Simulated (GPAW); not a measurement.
# A W chain with one atom pushed aside at constant bond length: a series of junctions

How does transport respond as one structural variable is stepped? The junctions: a W chain with one atom pushed aside at constant bond length.

Main program and level: GPAW 26.7.0; GPAW LCAO, PAW setups; Landauer transmission from Green's functions with principal layers (ASE), zero bias.

### 1. Set-up

The cell holds 15 atoms: 15 W. Cell: a = 9.000 Å, b = 9.000 Å, c = 33.710 Å, α = 90.0°, β = 90.0°, γ = 90.0°. Regions: left lead, 7 atoms (7 W); channel, 1 atom (1 W); right lead, 7 atoms (7 W). Vacuum lies along a and b. The structure is stacked along c, and the current runs across the ab planes.

### 2. Junction, offset 0.3 Å

The structure changes from member to member while basis and functional stay, so that the trend is less open to errors of the level than any single value.

run.py

```python
import json
import numpy as np
from ase import Atoms
from ase.transport.calculators import TransportCalculator
from gpaw import GPAW, FermiDirac
from gpaw.lcao.tools import get_lcao_hamiltonian
from scipy.linalg import eigh

# The junction with lead layers at both ends, along the third cell vector
device = Atoms(
    ['W', 'W', 'W', 'W', 'W', 'W', 'W', 'W', 'W', 'W', 'W', 'W', 'W', 'W', 'W'],
    positions=[
        [4.50000, 4.50000, 1.12500],
        [4.50000, 4.50000, 3.37500],
        [4.50000, 4.50000, 5.62500],
        [4.50000, 4.50000, 7.87500],
        [4.50000, 4.50000, 10.12500],
        [4.50000, 4.50000, 12.37500],
        [4.50000, 4.50000, 14.62500],
        [4.80000, 4.50000, 16.85491],
        [4.50000, 4.50000, 19.08482],
        [4.50000, 4.50000, 21.33482],
        [4.50000, 4.50000, 23.58482],
        [4.50000, 4.50000, 25.83482],
        [4.50000, 4.50000, 28.08482],
        [4.50000, 4.50000, 30.33482],
        [4.50000, 4.50000, 32.58482]],
    cell=[[9.0, 0.0, 0.0], [0.0, 9.0, 0.0], [0.0, 0.0, 33.70982]],
    pbc=True)

# One principal layer of the lead: the first 5 atoms of the device
lead = Atoms(
    ['W', 'W', 'W', 'W', 'W'],
    positions=[
        [4.50000, 4.50000, 1.12500],
        [4.50000, 4.50000, 3.37500],
        [4.50000, 4.50000, 5.62500],
        [4.50000, 4.50000, 7.87500],
        [4.50000, 4.50000, 10.12500]],
    cell=[[9.0, 0.0, 0.0], [0.0, 9.0, 0.0], [0.0, 0.0, 11.25]],
    pbc=True)

settings = dict(mode='lcao', basis='dzp', xc='RPBE', h=0.2,
                occupations=FermiDirac(0.1), maxiter=250,
                mixer=dict(beta=0.1, nmaxold=8, weight=100.0),
                convergence=dict(density=0.0001))
energies = np.arange(-2, 2 + 1e-9, 0.05)
eta = 0.0001
n1, n2 = 1, 1
# k and -k transmit alike, so half of the mesh across the current serves
mesh = [(i, j) for i in range(n1) for j in range(n2) if (i, j) <= (-i % n1, -j % n2)]
weights = np.array([1 if (i, j) == (-i % n1, -j % n2) else 2 for i, j in mesh]) / (n1 * n2)


def ground_state(atoms, size, txt):
    atoms.calc = GPAW(kpts={'size': size, 'gamma': True}, symmetry={'tolerance': 1e-3}, txt=txt, **settings)
    atoms.get_potential_energy()
    return atoms.calc.get_fermi_level()


def blocks(atoms, fermi, points, nz, cells):
    """H - E_F S and S between cell 0 and the cells above it, at each point across the current."""
    kz = np.arange(nz) / nz
    calc = atoms.calc.fixed_density(kpts=[(*k, z) for k in points for z in kz], symmetry='off', txt=None)
    H, S = get_lcao_hamiltonian(calc)
    H = (H - fermi * S).reshape(len(H), len(points), nz, *S.shape[1:])
    S = S.reshape(H.shape[1:])
    phases = [np.exp(-2j * np.pi * kz * R) / nz for R in cells]
    return [(np.einsum('skzij,z->ksij', H, p), np.einsum('kzij,z->kij', S, p)) for p in phases]


def pair(a, b):
    return np.block([[a, b], [b.T.conj(), a]])


def count_channels(h, s, cells, nk=240):
    """Half the number of times that the lead's bands cross each energy, unfolded to its shortest repeat."""
    b = len(h) // cells
    bands = []
    for k in (np.arange(nk + 1) + 0.5) / nk:
        hk, sk = h[:b, :b].copy(), s[:b, :b].copy()
        for R in range(1, cells):
            phase, block = np.exp(2j * np.pi * k * R), slice(R * b, (R + 1) * b)
            hk += h[:b, block] * phase + (h[:b, block] * phase).T.conj()
            sk += s[:b, block] * phase + (s[:b, block] * phase).T.conj()
        bands.append(eigh(hk, sk, eigvals_only=True))
    below = np.array(bands)[:, :, None] < energies
    return (below[1:] != below[:-1]).sum((0, 1)) / 2


fermi_lead = ground_state(lead, (1, 1, 10), 'lead.txt')
fermi_device = ground_state(device, (1, 1, 3), 'device.txt')
T, channels, eigen, tail, misfit, shifts = [], [], [], 0.0, 0.0, []
for first in range(0, len(mesh), 493):
    points = [(i / n1, j / n2) for i, j in mesh[first:first + 493]]
    (H0k, S0k), (H1k, S1k), (H2k, _) = blocks(lead, fermi_lead, points, 5, range(3))
    [(Hk, Sk)] = blocks(device, fermi_device, points, 2, [0])
    tail = max(tail, abs(H2k).max())
    for H0, S0, H1, S1, H, S in zip(H0k, S0k, H1k, S1k, Hk, Sk):
        n = len(S0)
        # Shift the lead onto the potential of the device's first layer
        shift = ((H[:, 0, 0] - H0[:, 0, 0]) / S0[0, 0]).real.mean()
        shifts.append(shift)
        misfit = max(misfit, abs(H[:, :n, :n] - H0 - shift * S0).max())
        Tk, Ck, Ek = [], [], []
        for s in range(len(H)):
            t = s % len(H0)  # a lead without moments serves both spins
            h1, s1 = pair(H0[t] + shift * S0, H1[t] + shift * S1), pair(S0, S1)
            leads = dict(h1=h1, s1=s1, energies=energies, eta=eta, eta1=eta, eta2=eta)
            calc = TransportCalculator(h=H[s], s=S, eigenchannels=3, **leads)
            Tk.append(calc.get_transmission())
            Ek.append(np.sort(calc.eigenchannels_ne, axis=0)[::-1])
            Ck.append(count_channels(h1, s1, 10))
        T.append(Tk)
        channels.append(Ck)
        eigen.append(Ek)
T, channels = np.array(T), np.array(channels)
mean, open_channels = np.einsum('kse,k->se', T, weights), np.einsum('kse,k->se', channels, weights)

print(f'basis functions: device {len(S)}, principal layer {n}')
print(f'Fermi level: lead {fermi_lead:.4f} eV, device {fermi_device:.4f} eV; lead shifted by {np.mean(shifts):.4f} eV')
print(f'largest coupling past the next layer {tail:.2e} eV, largest misfit of the first layer {misfit:.3f} eV')
print('  E-E_F (eV)   ' + 'T (one spin)  channels')
for e, t, c in zip(energies, mean.T, open_channels.T):
    print(f'{e:10.3f}  ', *[f'{x:11.4e}' for x in t], *[f'{x:9.4f}' for x in c])

kT = 8.617333e-5 * 300
fine = np.linspace(energies[0], energies[-1], 4001)
both = np.exp(np.interp(fine, energies, np.log(np.maximum(mean.sum(0) * 2 / len(mean), 1e-30))))
fermi = lambda mu: 1 / (1 + np.exp(np.clip((fine - mu) / kT, -200, 200)))
slope = fermi(0) * (1 - fermi(0)) / kT
G = np.trapezoid(both * slope, fine) / 2
seebeck = -np.trapezoid(both * slope * fine, fine) / (2 * G * 300) * 1e6
print(f'conductance at 300 K: {G:.5g} G0 a cell; thermopower {seebeck:.4g} uV/K')
bias = [0.1, 0.2, 0.5, 1.0, 1.5, 2.0]
current = [38.74 * np.trapezoid(both * (fermi(V / 2) - fermi(-V / 2)), fine) for V in bias]
for V, I in zip(bias, current):
    print(f'current from the zero-bias T(E) at {V} V: {I:.5g} uA')
zero = abs(energies).argmin()
json.dump(dict(energies=energies.tolist(), T=mean.tolist(), channels=open_channels.tolist(), G=G, seebeck=seebeck,
               bias=bias, current=current, tail=tail, misfit=misfit, shift=np.mean(shifts), n_device=len(S), n_lead=n,
               fermi=[fermi_lead, fermi_device], energy=device.get_potential_energy(),
               moments=device.get_magnetic_moments().tolist(), mesh=mesh, weights=weights.tolist(),
               T_k=T[:, :, zero].tolist(), eigen=np.array(eigen[0]).tolist()), open('result.json', 'w'))
```

Command:

```sh
> OMP_NUM_THREADS=1 OPENBLAS_NUM_THREADS=1 python run.py
```

Log:

```text
basis functions: device 435, principal layer 145
Fermi level: lead -2.5811 eV, device -2.5786 eV; lead shifted by -0.0097 eV
largest coupling past the next layer 7.82e-06 eV, largest misfit of the first layer 0.012 eV
  E-E_F (eV)   T (one spin)  [channel counts left out]
    -2.000    3.9817e+00
    -1.950    3.9850e+00
    -1.900    3.9876e+00
    -1.850    3.9896e+00
    -1.800    3.9910e+00
    -1.750    3.9919e+00
    -1.700    3.9925e+00
    -1.650    3.9928e+00
    -1.600    3.9930e+00
    -1.550    3.9931e+00
    -1.500    3.9931e+00
    -1.450    3.9930e+00
    -1.400    3.9929e+00
    -1.350    3.9928e+00
    -1.300    3.9927e+00
    -1.250    3.9925e+00
[...]
1.650    4.5344e+00
     1.700    2.8853e+00
     1.750    3.3743e+00
     1.800    3.4829e+00
     1.850    1.9271e+00
     1.900    1.9517e+00
     1.950    1.9635e+00
     2.000    1.9629e+00
conductance at 300 K: 5.9876 G0 a cell; thermopower 6.519e-06 uV/K
current from the zero-bias T(E) at 0.1 V: 46.391 uA
current from the zero-bias T(E) at 0.2 V: 92.78 uA
current from the zero-bias T(E) at 0.5 V: 231.9 uA
current from the zero-bias T(E) at 1.0 V: 463.4 uA
current from the zero-bias T(E) at 1.5 V: 686.57 uA
current from the zero-bias T(E) at 2.0 V: 879.6 uA
```

The job ended after 5 min (1 thread of Arm Neoverse N1, shared host; peak memory 1.4 GiB).

This step gave:

```yaml
conductance: 5.988 G₀
largest_coupling_past_the_next_principal_layer: 7.82e-6 eV
largest_misfit_of_the_first_principal_layer: 0.01247 eV
shift_that_aligns_the_lead: -0.009655 eV
basis_functions_of_the_junction: 435
basis_functions_of_a_principal_layer: 145
transmission_at_the_fermi_level_one_spin: 5.988
```

One spin. Table of transmission, zone mean by energy, zero at the Fermi level:

```
energy (eV)  transmission, zone mean
      -2.00                     3.98
      -1.85                     3.99
      -1.70                     3.99
      -1.60                     3.99
      -1.45                     3.99
      -1.30                     3.99
      -1.15                     3.99
      -1.05                     3.99
      -0.90                     3.99
      -0.75                     3.93
      -0.60                     5.88
      -0.50                     5.95
      -0.35                     5.98
      -0.20                     5.98
      -0.05                     5.99
       0.00                     5.99
       0.05                     5.99
       0.20                     5.99
       0.35                     5.98
       0.50                     5.98
       0.60                     5.97
       0.75                     5.95
       0.90                     5.93
       1.05                     5.89
       1.15                     5.85
       1.30                     5.75
       1.45                     5.56
       1.60                     4.99
       1.70                     2.89
       1.80                     3.48
       1.85                     1.93
       2.00                     1.96
```

Not self-consistent under bias; the bias window is split evenly. The current through one cell, from the zero-bias transmission by bias:

```
bias (V)  current through one cell, from the zero-bias transmission (mA)
   0.100                                                          0.0464
   0.200                                                          0.0928
   0.500                                                           0.232
   1.000                                                           0.463
   1.500                                                           0.687
   2.000                                                           0.880
```

Transmission of the three most open eigenchannels against energy, zero at the Fermi level:

```
energy (eV)  channel 1  channel 2  channel 3
      -2.00      0.999      0.998      0.996
      -1.85      0.999      0.998      0.998
      -1.70      0.999      0.998      0.998
      -1.60      0.999      0.998      0.998
      -1.45      0.999      0.999      0.998
      -1.30      0.999      0.999      0.997
      -1.15      0.999      0.999      0.997
      -1.05      0.999      0.999      0.997
      -0.90      0.999      0.999      0.995
      -0.75      0.999      0.999      0.972
      -0.60      0.999      0.999      0.995
      -0.50      0.999      0.998      0.997
      -0.35      0.999      0.998      0.998
      -0.20      0.999      0.999      0.998
      -0.05      0.999      0.999      0.999
       0.00      0.999      0.999      0.999
       0.05      0.999      0.999      0.999
       0.20      0.999      0.999      0.998
       0.35      0.999      0.999      0.998
       0.50      0.999      0.999      0.998
       0.60      0.999      0.998      0.998
       0.75      0.999      0.998      0.998
       0.90      0.999      0.998      0.998
       1.05      0.999      0.998      0.997
       1.15      0.999      0.997      0.996
       1.30      0.999      0.995      0.991
       1.45      0.999      0.993      0.980
       1.60      0.997      0.989      0.925
       1.70      0.993      0.979      0.571
       1.85      0.982      0.945     6.8e-5
       2.00      0.993      0.970     4.5e-6
```

Couplings past the next layer reach 7.8e-6 eV, small enough to drop; the matrix elements of the cell's first layer differ from the bulk lead's by up to 0.012 eV. That layer keeps its own values in the calculation, and only beyond it is the lead taken as perfect. The Fermi levels of lead and junction count from different zeros of potential, one for each periodic cell; with both set to zero, the small remaining shift is what aligns them. Without spin-orbit coupling, which is large for these atoms, channel counts and T are those of the scalar-relativistic bands. By hand: G = 5.988 × 77.48 μS = 464 μS, a resistance of 2.16 kΩ; at 0.1 V a linear junction would pass 46.4 μA, and the integral over the bias window gives 46.4 μA.

### 3. Member of the series: offset = 0.6

The cell differs from the one that the last finished run ended in (c 33.710 → 33.587 Å).

run.py, as its differences from that of step 2:

```diff
@@ -19,11 +19,11 @@
         [4.50000, 4.50000, 14.62500],
-        [4.80000, 4.50000, 16.85491],
-        [4.50000, 4.50000, 19.08482],
-        [4.50000, 4.50000, 21.33482],
-        [4.50000, 4.50000, 23.58482],
-        [4.50000, 4.50000, 25.83482],
-        [4.50000, 4.50000, 28.08482],
-        [4.50000, 4.50000, 30.33482],
-        [4.50000, 4.50000, 32.58482]],
-    cell=[[9.0, 0.0, 0.0], [0.0, 9.0, 0.0], [0.0, 0.0, 33.70982]],
+        [5.10000, 4.50000, 16.79352],
+        [4.50000, 4.50000, 18.96205],
+        [4.50000, 4.50000, 21.21205],
+        [4.50000, 4.50000, 23.46205],
+        [4.50000, 4.50000, 25.71205],
+        [4.50000, 4.50000, 27.96205],
+        [4.50000, 4.50000, 30.21205],
+        [4.50000, 4.50000, 32.46205]],
+    cell=[[9.0, 0.0, 0.0], [0.0, 9.0, 0.0], [0.0, 0.0, 33.58705]],
     pbc=True)
```

Log:

```text
basis functions: device 435, principal layer 145
Fermi level: lead -2.5811 eV, device -2.5636 eV; lead shifted by -0.0014 eV
largest coupling past the next layer 7.82e-06 eV, largest misfit of the first layer 0.023 eV
  E-E_F (eV)   T (one spin)  [channel counts left out]
    -2.000    3.9158e+00
    -1.950    3.9286e+00
    -1.900    3.9380e+00
    -1.850    3.9449e+00
    -1.800    3.9497e+00
    -1.750    3.9527e+00
    -1.700    3.9535e+00
    -1.650    3.9552e+00
    -1.600    3.9550e+00
    -1.550    3.9542e+00
    -1.500    3.9529e+00
    -1.450    3.9511e+00
    -1.400    3.9490e+00
    -1.350    3.9466e+00
    -1.300    3.9437e+00
    -1.250    3.9405e+00
[...]
1.650    3.8067e+00
     1.700    2.8924e+00
     1.750    2.6370e+00
     1.800    2.2899e+00
     1.850    1.4150e+00
     1.900    9.6739e-01
     1.950    1.3251e+00
     2.000    1.4138e+00
conductance at 300 K: 5.8756 G0 a cell; thermopower 0.03241 uV/K
current from the zero-bias T(E) at 0.1 V: 45.52 uA
current from the zero-bias T(E) at 0.2 V: 91.015 uA
current from the zero-bias T(E) at 0.5 V: 227.11 uA
current from the zero-bias T(E) at 1.0 V: 450.68 uA
current from the zero-bias T(E) at 1.5 V: 657.61 uA
current from the zero-bias T(E) at 2.0 V: 839.22 uA
```

Wall time 4.6 min (1 thread); peak memory 1.4 GiB.

This step gave:

| Item | Value |
| --- | --- |
| conductance | 5.876 G₀ |
| largest misfit of the first principal layer | 0.02289 eV |
| shift that aligns the lead | -0.001376 eV |
| transmission at the Fermi level (one spin) | 5.877 |

One spin. The transmission, zone mean by energy, zero at the Fermi level:

energy (eV), transmission, zone mean and a bar from the least value:
```
    -2.00       3.92 ##################
    -1.90       3.94 ##################
    -1.80       3.95 ##################
    -1.70       3.95 ##################
    -1.55       3.95 ##################
    -1.45       3.95 ##################
    -1.35       3.95 ##################
    -1.25       3.94 ##################
    -1.15       3.93 ##################
    -1.05       3.92 ##################
    -0.90       3.89 ##################
    -0.80       3.83 #################
    -0.70       4.64 ######################
    -0.60       5.32 ###########################
    -0.50       5.62 ############################
    -0.40       5.75 #############################
    -0.25       5.84 ##############################
    -0.15       5.87 ##############################
    -0.05       5.88 ##############################
     0.00       5.88 ##############################
     0.05       5.87 ##############################
     0.15       5.86 ##############################
     0.25       5.84 ##############################
     0.40       5.79 #############################
     0.50       5.74 #############################
     0.60       5.69 #############################
     0.70       5.62 ############################
     0.80       5.55 ############################
     0.90       5.46 ###########################
     1.05       5.32 ###########################
     1.15       5.20 ##########################
     1.25       5.05 #########################
     1.35       4.87 ########################
     1.45       4.65 #######################
     1.55       4.34 #####################
     1.70       2.89 ############
     1.80       2.29 ########
     1.90       0.97 
     2.00       1.41 ###
```

Not self-consistent under bias; the bias window is split evenly. Table of current through one cell, from the zero-bias transmission by bias:

```
bias (V)  current through one cell, from the zero-bias transmission (mA)
   0.100                                                          0.0455
   0.200                                                          0.0910
   0.500                                                           0.227
   1.000                                                           0.451
   1.500                                                           0.658
   2.000                                                           0.839
```

Transmission of the three most open eigenchannels against energy, zero at the Fermi level:

```
energy (eV)  channel 1  channel 2  channel 3
     -2.000      0.999      0.981      0.976
     -1.800      0.999      0.990      0.983
     -1.600      0.999      0.998      0.980
     -1.400      0.999      0.998      0.980
     -1.200      0.999      0.996      0.980
     -1.000      0.999      0.993      0.976
     -0.800      0.999      0.988      0.965
     -0.600      0.999      0.996      0.979
     -0.400      0.999      0.996      0.991
     -0.200      0.999      0.996      0.992
      0.000      0.999      0.998      0.988
      0.200      0.999      0.997      0.994
      0.400      0.998      0.997      0.996
      0.600      0.998      0.998      0.994
      0.800      0.999      0.998      0.994
      1.000      0.999      0.997      0.993
      1.200      0.998      0.997      0.985
      1.400      0.997      0.995      0.968
      1.600      0.984      0.981      0.906
      1.800      0.865      0.594      0.555
      2.000      0.850      0.564     8.1e-6
```

The conductance, 5.88 G₀, lies 1.9 % below that of the member before.

### 4. Member of the series: offset = 0.9

The cell differs from the one that the last finished run ended in (c 33.587 → 33.374 Å).

run.py, as its differences from that of step 3:

```diff
@@ -19,11 +19,11 @@
         [4.50000, 4.50000, 14.62500],
-        [5.10000, 4.50000, 16.79352],
-        [4.50000, 4.50000, 18.96205],
-        [4.50000, 4.50000, 21.21205],
-        [4.50000, 4.50000, 23.46205],
-        [4.50000, 4.50000, 25.71205],
-        [4.50000, 4.50000, 27.96205],
-        [4.50000, 4.50000, 30.21205],
-        [4.50000, 4.50000, 32.46205]],
-    cell=[[9.0, 0.0, 0.0], [0.0, 9.0, 0.0], [0.0, 0.0, 33.58705]],
+        [5.40000, 4.50000, 16.68716],
+        [4.50000, 4.50000, 18.74932],
+        [4.50000, 4.50000, 20.99932],
+        [4.50000, 4.50000, 23.24932],
+        [4.50000, 4.50000, 25.49932],
+        [4.50000, 4.50000, 27.74932],
+        [4.50000, 4.50000, 29.99932],
+        [4.50000, 4.50000, 32.24932]],
+    cell=[[9.0, 0.0, 0.0], [0.0, 9.0, 0.0], [0.0, 0.0, 33.37432]],
     pbc=True)
```

Log:

```text
basis functions: device 435, principal layer 145
Fermi level: lead -2.5811 eV, device -2.5315 eV; lead shifted by -0.0002 eV
largest coupling past the next layer 7.82e-06 eV, largest misfit of the first layer 0.038 eV
  E-E_F (eV)   T (one spin)  [channel counts left out]
    -2.000    3.6627e+00
    -1.950    3.6864e+00
    -1.900    3.7055e+00
[...]
1.950    7.5520e-01
     2.000    8.1977e-01
conductance at 300 K: 5.3568 G0 a cell; thermopower 0.19 uV/K
current from the zero-bias T(E) at 0.1 V: 41.497 uA
current from the zero-bias T(E) at 0.2 V: 82.952 uA
current from the zero-bias T(E) at 0.5 V: 206.57 uA
current from the zero-bias T(E) at 1.0 V: 406.51 uA
current from the zero-bias T(E) at 1.5 V: 586.34 uA
current from the zero-bias T(E) at 2.0 V: 743.83 uA
```

The job ended after 5 min (1 thread; peak memory 1.4 GiB).

The conductance, 5.36 G₀, lies 8.8 % below that of the member before.

(Part 1 of 2 ends here.)

[Logs are printed without paths, hosts, clocks, repeated set-up lines and the standing remarks that a program may print on its own settings, such as how far it seeks lower states.]

[Hosts, paths, dates, database ids (printed as entryN), source tags and the programs' standing remarks are cut or masked in the printed files.]
